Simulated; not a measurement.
**Angle-resolved view of ZrS2 on MoTe2**

Wanted: the spectral function of ZrS2 on MoTe2 in each sheet's zone.

Method: DFT, PBE, plane-wave PAW, default files, scalar-relativistic, in the first sound run; inputs show where later runs differ.

## (1) Set-up

The cell holds 6 atoms: 2 S, 1 Zr, 2 Te and 1 Mo. Cell: a = 3.595 Å, b = 3.595 Å, c = 23.646 Å, α = 90.0°, β = 90.0°, γ = 120.0°. It derives from ZrS2 and Te2Mo. How the cell was made: stack; lower: MoTe2; upper: ZrS2; cells lower: 1; cells upper: 1; strain percent: 0.96. Regions: upper, 3 atoms (2 S and 1 Zr); lower, 3 atoms (2 Te and 1 Mo). Vacuum lies along c.

## (2) Relaxation

The cut or typed positions aren't at rest, and spectra shift with geometry, so the relaxation comes first. A dipole correction cancels the field between unlike faces. A dispersion term is on, which sets the spacing of the sheets.

Input file input.yaml:

```yaml
crystal:
  lattice:
    - [3.5951159275, 0.0, 0.0]
    - [-1.7975579638, 3.1134617228, 0.0]
    - [0.0, 0.0, 23.6456139903]
  atoms:
    - { symbol: S, position: [0.333333333, 0.666666667, 0.703962012] }
    - { symbol: Zr, position: [0.0, 0.0, 0.64230914] }
    - { symbol: S, position: [0.666666667, 0.333333333, 0.580656269] }
    - { symbol: Te, position: [0.333333333, 0.666666667, 0.447439175] }
    - { symbol: Mo, position: [0.0, 0.0, 0.371738581] }
    - { symbol: Te, position: [0.333333333, 0.666666667, 0.296037988] }
kpoints:
  mp_grid: { grid: [12, 12, 1] }
scf:
  occupations: { method: fermi_dirac, width: 0.02 }
  n_extra_bands: 8
hamiltonian:
  xc: pbe
  pseudopotentials: { kind: paw }
  dispersion: d3bj
output:
  forces: true
  write_potential: true
  volumetric_format: []
efield:
  axis: 3
  dipole_correction: true
relax:
  f_tol: 0.03
  max_steps: 45
```

Started as:

```bash
dft run input.yaml --threads 4 --pin off --max-ram 12288MiB --backend cpu --events-out ev --progress --plain --runs-dir out
```

Numbers of over 12 decimals in the logs are rounded to 6 here.

What it wrote:

```text
scf.n_extra_bands = 8 over 35 filled bands (N_el = 70.0): the run solves 43 bands
Engine: dft, aarch64-unknown-linux-gnu
Pseudopotentials: kind: paw
Pseudopotential: S, paw, valence charge 6, recommended cutoff 420 eV (normal), S.paw
Pseudopotential: Zr, paw, valence charge 12, recommended cutoff 420 eV (normal), Zr.paw
Pseudopotential: Te, paw, valence charge 16, recommended cutoff 420 eV (normal), Te.paw
Pseudopotential: Mo, paw, valence charge 14, recommended cutoff 420 eV (normal), Mo.paw
Functional definition: PBE
  parameter kappa = 0.804
  parameter beta = 0.066725
  exchange = pbe_x(kappa = kappa, mu = beta*pi^2/3)
  correlation = pbe_c(beta = beta)
Crystal: 6 atoms, lattice volume = 264.671 Å³
Basis set: ecut = 420 eV, 5095 PW (Γ), exchange–correlation on 50×50×320 points (8 copies of the dense FFT grid, shifted against one another)
Bands: 43, of which v1, the nominal top of the filled ones, is band 35 counted from 1 (34 counted from 0)
Symmetry: 6 space group operations
Space group: P3m1 (ITA 156), of the structure as read, at distance tolerance 6.4e-5 Å
k-points: 19 of 144 (time reversal used)
Non-local potential: S, projectors of the file, l = 0: 2, l = 1: 2, l = 2: 2
Non-local potential: Zr, projectors of the file, l = 0: 3, l = 1: 2, l = 2: 2, l = 3: 2
Non-local potential: Te, projectors of the file, l = 0: 2, l = 1: 2, l = 2: 2, l = 3: 2
Non-local potential: Mo, projectors of the file, l = 0: 3, l = 1: 2, l = 2: 2, l = 3: 1
PAW form: soft (Blöchl's): semilocal exchange-correlation on the pseudo side does not see the compensation charge
PAW one-centre angular grid: S, 110 points (default); XC on 64 Gauss nodes
PAW one-centre angular grid: Zr, 590 points (default); XC on 64 Gauss nodes
PAW one-centre angular grid: Te, 590 points (default); XC on 64 Gauss nodes
PAW one-centre angular grid: Mo, 590 points (default); XC on 64 Gauss nodes
Initial density: superposition of atomic densities (neutral atoms: chi_scale 0, normalization atom), corrected by the library's trained network
Initial wavefunctions: pseudopotential atomic-orbital guess
Functional: x = pbe(κ = 0.804, μ = 0.219515), c = pbe(β = 0.066725)
SCF iter   1: F=—  HF=-24911.606179 eV  |F-HF|=—  |Δ(HF+E_count)|=         —  Δρ=3.13e-3  dr2=2.71e-1  ethr=1.77e-3  p=-0.087 e·Å  D=-5.96e-2 V/Å  ΔV_dip=1.41 eV  dr2_dipole=1.48e-1  V_vac-E_F(+/−)=5.77/4.36 eV  ⟨swp⟩=10.4  Hψ=3821  notcnv=0  defer=1
efield: sawtooth ramp at fractional position 0.9500 (placed from the atoms, in the widest stretch of the axis that holds none; the zero of the levels goes with the place), width 0.1000; the density the first Hamiltonian is built on has a dipole p = -0.087 e·Å; the dipole correction subtracts the counter field D = -5.96e-2 V/Å, which shifts the + side's vacuum level by +1.41 eV against the − side's; the planar-averaged density in the ramp window peaks in size at 6.1e-5 e/Å³
preconditioner: auto → Resta (q_TF=auto, 2.186 Å⁻¹)  ε∞=4.4  [insulator: Δε(μ)=0.932 eV  Ē_g=7.231 eV  σ=0.020 eV  W_gap=1.00  n_scr=58 (ndim 8)  ℏωp=13.3 eV  f_vac=0.453  D(μ)=0.00/eV (n_scr^D=0)  ε∞_Penn≈4.4  vacuum switching on, ρ_ref=3.8e-3 e/Å³]
SCF iter   2: F=—  HF=-24911.578915 eV  |F-HF|=—  |Δ(HF+E_count)|=   2.73e-2  Δρ=3.41e-3  dr2=1.61e-1  ethr=3.88e-4  p=-0.013 e·Å  D=-9.10e-3 V/Å  ΔV_dip=0.22 eV  dr2_dipole=5.01e-2  V_vac-E_F(+/−)=5.25/5.04 eV  ⟨swp⟩=3.0  Hψ=1278  notcnv=0  defer=32
preconditioner: auto → LDOS  [insulator: Δε(μ)=0.128 eV  Ē_g=7.246 eV  σ=0.020 eV  W_gap=0.62  n_scr=58 (ndim 8)  ℏωp=13.3 eV  f_vac=0.453  D(μ)=0.98/eV (n_scr^D=6)  ε∞_Penn≈4.4  β→1.0]
SCF iter   3: F=—  HF=-24911.563386 eV  |F-HF|=—  |Δ(HF+E_count)|=   1.55e-2  Δρ=1.27e-3  dr2=2.22e-2  ethr=2.30e-4  p=-0.034 e·Å  D=-2.32e-2 V/Å  ΔV_dip=0.55 eV  dr2_dipole=5.14e-3  V_vac-E_F(+/−)=5.41/4.86 eV  ⟨swp⟩=2.9  Hψ=1075  notcnv=0  defer=32
SCF iter   4: F=—  HF=-24911.562892 eV  |F-HF|=—  |Δ(HF+E_count)|=   4.94e-4  Δρ=1.13e-3  dr2=1.58e-2  ethr=3.17e-5  p=-0.033 e·Å  D=-2.26e-2 V/Å  ΔV_dip=0.53 eV  dr2_dipole=4.45e-4  V_vac-E_F(+/−)=5.36/4.83 eV  ⟨swp⟩=3.0  Hψ=1220  notcnv=0  defer=33
SCF iter   5: F=—  HF=-24911.561769 eV  |F-HF|=—  |Δ(HF+E_count)|=   1.12e-3  Δρ=4.71e-4  dr2=6.86e-3  ethr=2.26e-5  p=-0.024 e·Å  D=-1.67e-2 V/Å  ΔV_dip=0.40 eV  dr2_dipole=3.45e-3  V_vac-E_F(+/−)=5.34/4.94 eV  ⟨swp⟩=2.4  Hψ=1084  notcnv=0  defer=32
SCF iter   6: F=—  HF=-24911.561802 eV  |F-HF|=—  |Δ(HF+E_count)|=   3.31e-5  Δρ=3.29e-4  dr2=4.21e-3  ethr=9.80e-6  p=-0.031 e·Å  D=-2.13e-2 V/Å  ΔV_dip=0.50 eV  dr2_dipole=1.77e-3  V_vac-E_F(+/−)=5.39/4.89 eV  ⟨swp⟩=2.0  Hψ=932  notcnv=0  defer=32
SCF iter   7: F=—  HF=-24911.561585 eV  |F-HF|=—  |Δ(HF+E_count)|=   2.17e-4  Δρ=1.96e-4  dr2=1.52e-3  ethr=6.02e-6  p=-0.030 e·Å  D=-2.03e-2 V/Å  ΔV_dip=0.48 eV  dr2_dipole=6.81e-4  V_vac-E_F(+/−)=5.38/4.90 eV  ⟨swp⟩=1.3  Hψ=832  notcnv=0  defer=32
SCF iter   8: F=—  HF=-24911.561473 eV  |F-HF|=—  |Δ(HF+E_count)|=   1.12e-4  Δρ=4.36e-5  dr2=1.87e-5  ethr=2.17e-6  p=-0.028 e·Å  D=-1.92e-2 V/Å  ΔV_dip=0.45 eV  dr2_dipole=8.11e-6  V_vac-E_F(+/−)=5.36/4.91 eV  ⟨swp⟩=1.7  Hψ=888  notcnv=0  defer=32
SCF iter   9: F=-24911.561473 eV  HF=-24911.561473 eV  |F-HF|=4.99e-7  |Δ(HF+E_count)|=   6.88e-8  Δρ=1.36e-5  dr2=9.57e-7  ethr=2.67e-8  p=-0.028 e·Å  D=-1.91e-2 V/Å  ΔV_dip=0.45 eV  dr2_dipole=3.04e-7  V_vac-E_F(+/−)=5.36/4.91 eV  ⟨swp⟩=12.0  Hψ=6461  notcnv=0
SCF 1 converged in 9 iterations: F = -24911.561473 eV  dr2 = 9.57e-7
  greatest PAW one-centre occupation: 0.998 electrons in one spin orbital (limit 2), on the Mo atom at site 4 (counted from 0), in its partial waves of l = 0
relax step   1: F+E_penalty+E_count = -24911.56147257 eV  Δ(F+E_penalty+E_count) = +0.000e0 eV  max|allowed force component| = 4.136e-1 eV/Å  Δτ_max = 0.0000 Å  (9 SCF iters, dr2 threshold 2.25e-5 eV, accepted)
Initial density: handed on by an earlier stage of this run
Initial wavefunctions: those handed on with the density
iter 1 solved again at ethr=2.86e-4 eV; its pass at ethr=3.10e-3 eV (dr2=2.00e-1 eV) is discarded
SCF iter   1: F=—  HF=-24911.598527 eV  |F-HF|=—  |Δ(HF+E_count)|=         —  Δρ=8.47e-3  dr2=2.01e-1  ethr=2.86e-4  p=-0.028 e·Å  D=-1.91e-2 V/Å  ΔV_dip=0.45 eV  dr2_dipole=8.23e-6  V_vac-E_F(+/−)=5.39/4.94 eV  ⟨swp⟩=1.8  Hψ=3316  notcnv=0  defer=25
[...]
relax step   2: F+E_penalty+E_count = -24911.56626056 eV  Δ(F+E_penalty+E_count) = -4.788e-3 eV  max|allowed force component| = 3.556e-1 eV/Å  Δτ_max = 0.1942 Å  (7 SCF iters, dr2 threshold 1.07e-5 eV, accepted)
SCF iter   1: F=—  HF=-24911.585880 eV  |F-HF|=—  |Δ(HF+E_count)|=         —  Δρ=3.21e-3  dr2=2.90e-2  ethr=4.21e-4  p=-0.035 e·Å  D=-2.38e-2 V/Å  ΔV_dip=0.56 eV  dr2_dipole=3.83e-5  V_vac-E_F(+/−)=5.49/4.92 eV  ⟨swp⟩=4.8  Hψ=1851  notcnv=0  defer=33
efield: sawtooth ramp at fractional position 0.9500 (handed on by an earlier solve), width 0.1000; the density the first Hamiltonian is built on has a dipole p = -0.035 e·Å; the dipole correction subtracts the counter field D = -2.38e-2 V/Å, which shifts the + side's vacuum level by +0.56 eV against the − side's; the planar-averaged density in the ramp window peaks in size at 5.6e-6 e/Å³
preconditioner: auto → LDOS  [metal: Δε(μ)=0.031 eV  Ē_g=7.231 eV  σ=0.020 eV  W_gap=0.36  n_scr=58 (ndim 8)  ℏωp=13.3 eV  f_vac=0.459  D(μ)=0.83/eV (n_scr^D=4)  β→1.0]
SCF iter   2: F=—  HF=-24911.591328 eV  |F-HF|=—  |Δ(HF+E_count)|=   5.45e-3  Δρ=2.37e-3  dr2=8.83e-2  ethr=4.14e-5  p=-0.019 e·Å  D=-1.29e-2 V/Å  ΔV_dip=0.31 eV  dr2_dipole=3.19e-3  V_vac-E_F(+/−)=5.41/5.10 eV  ⟨swp⟩=3.5  Hψ=1655  notcnv=0  defer=31
SCF iter   3: F=—  HF=-24911.594710 eV  |F-HF|=—  |Δ(HF+E_count)|=   3.38e-3  Δρ=2.30e-3  dr2=1.38e-1  ethr=4.14e-5  p=-0.050 e·Å  D=-3.41e-2 V/Å  ΔV_dip=0.81 eV  dr2_dipole=2.43e-2  V_vac-E_F(+/−)=5.43/4.62 eV  ⟨swp⟩=4.4  Hψ=1394  notcnv=0  defer=31
SCF iter   4: F=—  HF=-24911.586475 eV  |F-HF|=—  |Δ(HF+E_count)|=   8.24e-3  Δρ=1.50e-3  dr2=5.81e-2  ethr=4.14e-5  p=-0.043 e·Å  D=-2.93e-2 V/Å  ΔV_dip=0.69 eV  dr2_dipole=9.32e-3  V_vac-E_F(+/−)=5.43/4.73 eV  ⟨swp⟩=2.6  Hψ=1026  notcnv=0  defer=31
SCF iter   5: F=—  HF=-24911.580778 eV  |F-HF|=—  |Δ(HF+E_count)|=   5.70e-3  Δρ=3.50e-4  dr2=2.36e-3  ethr=4.14e-5  p=-0.034 e·Å  D=-2.30e-2 V/Å  ΔV_dip=0.54 eV  dr2_dipole=3.65e-4  V_vac-E_F(+/−)=5.43/4.88 eV  ⟨swp⟩=3.0  Hψ=1078  notcnv=0  defer=31
SCF iter   6: F=—  HF=-24911.580621 eV  |F-HF|=—  |Δ(HF+E_count)|=   1.57e-4  Δρ=6.26e-5  dr2=4.43e-5  ethr=3.37e-6  p=-0.031 e·Å  D=-2.13e-2 V/Å  ΔV_dip=0.50 eV  dr2_dipole=1.72e-6  V_vac-E_F(+/−)=5.43/4.92 eV  ⟨swp⟩=2.0  Hψ=987  notcnv=0  defer=31
SCF iter   7: F=-24911.580614 eV  HF=-24911.580615 eV  |F-HF|=2.95e-7  |Δ(HF+E_count)|=   6.33e-6  Δρ=2.08e-5  dr2=1.32e-6  ethr=1.13e-8  p=-0.031 e·Å  D=-2.13e-2 V/Å  ΔV_dip=0.50 eV  dr2_dipole=1.90e-8  V_vac-E_F(+/−)=5.43/4.93 eV  ⟨swp⟩=10.8  Hψ=6777  notcnv=0
SCF 3 converged in 7 iterations: F = -24911.580614 eV  dr2 = 1.32e-6
relax step   3: F+E_penalty+E_count = -24911.58061430 eV  Δ(F+E_penalty+E_count) = -1.435e-2 eV  max|allowed force component| = 2.916e-2 eV/Å  Δτ_max = 0.0812 Å  (7 SCF iters, dr2 threshold 7.91e-6 eV, accepted)
iter 1 solved again at ethr=1.88e-9 eV; its pass at ethr=3.10e-3 eV (dr2=1.32e-6 eV) is discarded
SCF iter   1: F=—  HF=-24911.580586 eV  |F-HF|=—  |Δ(HF+E_count)|=         —  Δρ=2.08e-5  dr2=1.31e-6  ethr=1.88e-9  p=-0.031 e·Å  D=-2.13e-2 V/Å  ΔV_dip=0.50 eV  dr2_dipole=2.16e-8  V_vac-E_F(+/−)=5.43/4.93 eV  ⟨swp⟩=1.0  Hψ=2090  notcnv=0  defer=31
efield: sawtooth ramp at fractional position 0.9500 (handed on by an earlier solve), width 0.1000; the density the first Hamiltonian is built on has a dipole p = -0.031 e·Å; the dipole correction subtracts the counter field D = -2.13e-2 V/Å, which shifts the + side's vacuum level by +0.50 eV against the − side's; the planar-averaged density in the ramp window peaks in size at 5.8e-6 e/Å³
preconditioner: auto → LDOS  [metal: Δε(μ)=0.028 eV  Ē_g=7.234 eV  σ=0.020 eV  W_gap=0.32  n_scr=58 (ndim 8)  ℏωp=13.3 eV  f_vac=0.459  D(μ)=0.85/eV (n_scr^D=4)  β→1.0]
SCF iter   2: F=—  HF=-24911.580616 eV  |F-HF|=—  |Δ(HF+E_count)|=   3.00e-5  Δρ=2.46e-5  dr2=5.29e-6  ethr=1.88e-9  p=-0.031 e·Å  D=-2.12e-2 V/Å  ΔV_dip=0.50 eV  dr2_dipole=1.32e-7  V_vac-E_F(+/−)=5.43/4.93 eV  ⟨swp⟩=2.4  Hψ=1291  notcnv=0  defer=31
SCF iter   3: F=—  HF=-24911.580615 eV  |F-HF|=—  |Δ(HF+E_count)|=   5.08e-7  Δρ=1.17e-5  dr2=1.58e-6  ethr=1.88e-9  p=-0.031 e·Å  D=-2.12e-2 V/Å  ΔV_dip=0.50 eV  dr2_dipole=1.40e-8  V_vac-E_F(+/−)=5.43/4.93 eV  ⟨swp⟩=2.3  Hψ=1228  notcnv=0  defer=31
SCF iter   4: F=-24911.580615 eV  HF=-24911.580615 eV  |F-HF|=7.57e-8  |Δ(HF+E_count)|=   1.55e-7  Δρ=2.93e-6  dr2=8.08e-8  ethr=1.43e-10  p=-0.031 e·Å  D=-2.12e-2 V/Å  ΔV_dip=0.50 eV  dr2_dipole=8.45e-9  V_vac-E_F(+/−)=5.43/4.93 eV  ⟨swp⟩=9.1  Hψ=5763  notcnv=0
SCF 4 converged in 4 iterations: F = -24911.580615 eV  dr2 = 8.08e-8
relax step   4: F+E_penalty+E_count = -24911.58061494 eV  Δ(F+E_penalty+E_count) = -6.415e-7 eV  max|allowed force component| = 2.917e-2 eV/Å  Δτ_max = 0.0000 Å  (4 SCF iters, accepted)
NSCF: frozen V_eff on 19 k-points
the band table was solved once a step of the walk had ended and its energy, with any forces and stress, was formed, with the checks that follow a solve (4504 applications of the Hamiltonian). They found nothing against the state; the energy, forces and stress were not computed again (output.eigenvalues in the input reference)
SCF converged after 4 iterations
Free energy (F): -24911.580615 eV
Harris-Foulkes:  -24911.580615 eV  (|F-HF|=7.57e-8)
Internal energy: -24911.579520 eV  (E = F + TS)
E sigma→0 (E₀):  -24911.580067 eV
Entropy (-TS):   -0.001095 eV (-0.183 meV/atom)
Fermi energy:    3.142999 eV
Dipole field:    D = -0.021342 V/Å  (p = -0.031216 e·Å, saw-weighted, corrected)
Work function:   Φ+ = 5.4300 eV   Φ− = 4.9254 eV
Levels:          The Fermi level and band energies are counted from a zero that moves with the ramp; work functions are not
--- Per-component energies (eV) ---
  E_band       = -1271.400114
  E_kinetic    = 1350.894904
  E_local      = -47877.749821  (includes V_loc(G=0)·N_el)
  E_nonlocal   = -341.622915
  E_hartree    = 23698.810631
  E_xc         = -789.389942
  E_vxc        = -804.915574  (∫ρ·V_xc dr)
  E_paw        = -16680.807507  (= ΣΔE_a)
  E_vpaw       = -994.414526  (= ΣTr[D̂ρ^β])
  E_aug_tail   = -0.000340  (compensation charges beyond the density's cutoff)
  E_efield     = 0.000333  (sawtooth field / dipole correction)
  E_vefield    = -1.213288  (∫n·V_field dr)
  E_ewald      = 15730.583716
  E_disp       = -2.298578  (pairwise vdW)
  E_smearing   = -0.001095  (= −TS)
  E_closure    = -0.000000  (closes the sum)
  Σ components = -24911.580615   (vs F -24911.580615, Δ=0.00e0)
--- Forces (eV/Å), atoms counted from 1 ---
  atom   1  S      0.00000000    -0.00000000     0.00549881
  atom   2  Zr    -0.00000000    -0.00000000     0.01875751
  atom   3  S     -0.00000000     0.00000000    -0.02917455
  atom   4  Te    -0.00000000    -0.00000000    -0.00671449
  atom   5  Mo     0.00000000     0.00000000    -0.00500916
  atom   6  Te     0.00000000    -0.00000000     0.01664387
  max |Σ_I F_I| component: 2.00e-6 eV/Å
--- Band table (eV; the first three rows and the last of 19) ---
  k-point 0: bands = [... 31 lower, 2.1638, 2.2012, 2.2012, 3.0559, 3.9053, 3.9053, 4.7588, 6.0629, ... 4 higher]
  k-point 1: bands = [... 31 lower, 1.9612, 2.0724, 2.4620, 3.0217, 3.9596, 4.1600, 4.8575, 5.7235, ... 4 higher]
  k-point 2: bands = [... 31 lower, 1.6939, 1.7732, 2.5005, 2.8338, 3.8513, 4.6532, 4.9626, 5.1892, ... 4 higher]
  k-point 18: bands = [... 31 lower, 0.3154, 0.6004, 1.5170, 3.1368, 4.1011, 4.7752, 5.0054, 5.2888, ... 4 higher]
--- Relaxed structure (4 steps of the walk, 4 accepted, 0 SCFs on fresh bases) ---
  F+E_penalty+E_count = -24911.58061494 eV   max|allowed force component| = 2.917e-2 eV/Å
  atoms:
    - { symbol: S, position: [0.333333, 0.666667, 0.701491] }
    - { symbol: Zr, position: [1.1358048126907364e-17, -1.796461443206508e-17, 0.638830] }
    - { symbol: S, position: [0.666667, 0.333333, 0.575880] }
    - { symbol: Te, position: [0.333333, 0.666667, 0.450643] }
    - { symbol: Mo, position: [1.3367655255765713e-17, -1.6959810867649694e-17, 0.375410] }
    - { symbol: Te, position: [0.333333, 0.666667, 0.299888] }
```

It took 19 s on 4 threads of Arm Neoverse V2, shared host; peak memory 0.7 GiB.

Step by step:

```csv
step,energy less that of the first step (eV),largest force component (eV/Å)
1,0.0000,0.4136
2,-0.0048,0.3556
3,-0.0191,0.0292
4,-0.0191,0.0292
```

Forces are held to the 6 operations that the run works with; a distortion that breaks them can't arise in this run.

The atoms that moved most (Å):

```csv
atom,dx,dy,dz,length
S3,0.000,0.000,-0.113,0.113
Te6,0.000,0.000,0.091,0.091
Mo5,0.000,0.000,0.087,0.087
Zr2,0.000,0.000,-0.082,0.082
Te4,0.000,0.000,0.076,0.076
S1,0.000,0.000,-0.058,0.058
```

Final coordinates:

```xyz
6
Lattice="3.5951 0.0000 0.0000 -1.7976 3.1135 0.0000 0.0000 0.0000 23.6456" Properties=species:S:1:pos:R:3
S     0.0000    2.0756   16.5872
Zr    0.0000    0.0000   15.1055
S     1.7976    1.0378   13.6170
Te    0.0000    2.0756   10.6557
Mo    0.0000    0.0000    8.8768
Te    0.0000    2.0756    7.0910
```

This step gave:

```
free energy               : -24911.5806 eV
energy at zero smearing   : -24911.5801 eV
smearing term TS          : 0.001095 eV
Fermi energy              : 3.143 eV
symmetry operations       : 6
work function, upper face : 5.429 eV
work function, lower face : 4.927 eV
```

The relaxation ends 3.2 meV an atom lower, with a largest force component of 0.029 eV/Å.

[end of part 1 of 4]

[Logs are printed without paths, hosts, clocks, repeated set-up lines and the standing remarks that a program may print on its own settings, such as how far it seeks lower states.]

[Hosts, paths, dates, database ids (printed as entryN), source tags and the programs' standing remarks are cut or masked in the printed files.]

[Maps of the electrostatic potential energy from the program leave out the sawtooth potential of an applied field or a dipole correction, so their vacuum need not be flat; work functions include it.]
